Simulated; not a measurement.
# Calculated records

## CdInI3 (model cell, started as cubic perovskite with Cd in the octahedra): phonons and vibrational spectra

The structure is cubic, space group Pm-3m (No. 221). Conventional cell: a = 5.778 Å, b = 5.778 Å, c = 5.778 Å, α = 90.00°, β = 90.00°, γ = 90.00°. In has 12 I at 4.09 Å nearest. Nearest to Cd lie 6 I at 2.89 Å. Nearest to I lie 2 Cd at 2.89 Å. Farther neighbours and most contacts between anions are not listed.

```yaml
method: DFT PBEsol, scalar-relativistic, plane waves, PAW; PAW set soft_1
program: unnamed code
settings_of_one_run: cutoff 420 eV, 6×6×6 k-mesh, 2×2×2 q-mesh, Methfessel-Paxton occupations, smearing width 0.2 eV, PAW set soft 1
cost: 5 runs, 9.2 min in all on 4 threads of Arm Neoverse V1, shared host (the runs of this entry)
notes: The structure was built from a prototype and need not be the compound’s stable phase. The program’s warnings: vibrations at or below zero. With no gap, or one that is small against the smearing, the frequencies hang on the k mesh and the smearing, most of all near Kohn anomalies. A semilocal functional can close a gap that the real compound would have, so the metallic treatment may be an artefact of the level. Spin-orbit coupling is left out, which can matter for the heavy elements here. The PAW files were made for PBE and serve the other functionals too. The starting cell was built on a prototype and not taken from a measurement, so the phase need not exist. These are harmonic frequencies at zero temperature: anharmonic shifts, linewidths and thermal expansion are left out.
space_group_after_relaxation_within_0p01_a: Pm-3m
volume_per_atom: 38.6 Å³
electronic_character: no gap on this mesh
highest_optical_mode_at_the_zone_centre_no_lo_to_term: 140 cm⁻¹
lowest_optical_zone_centre_mode: -51.0 cm⁻¹
lowest_mode_on_the_q_mesh_acoustic_modes_at_gamma_apart: -51.0 cm⁻¹
highest_frequency_on_the_path_or_at_a_solved_wavevector: 151 cm⁻¹
imaginary_modes_on_the_2x2x2_q_mesh: yes
```

Modes are clearly imaginary (beyond 10i cm⁻¹) at 4 of the 4 irreducible wavevectors, most at Γ (51.0i cm⁻¹), so this structure is not a minimum of the energy. The optical modes at Γ span -51 to 140 cm⁻¹ (negative means imaginary).

[Logs are printed without paths, hosts, clocks, repeated set-up lines and the standing remarks that a program may print on its own settings, such as how far it seeks lower states.]

[Hosts, paths, dates, database ids (printed as entryN), source tags and the programs' standing remarks are cut or masked in the printed files.]
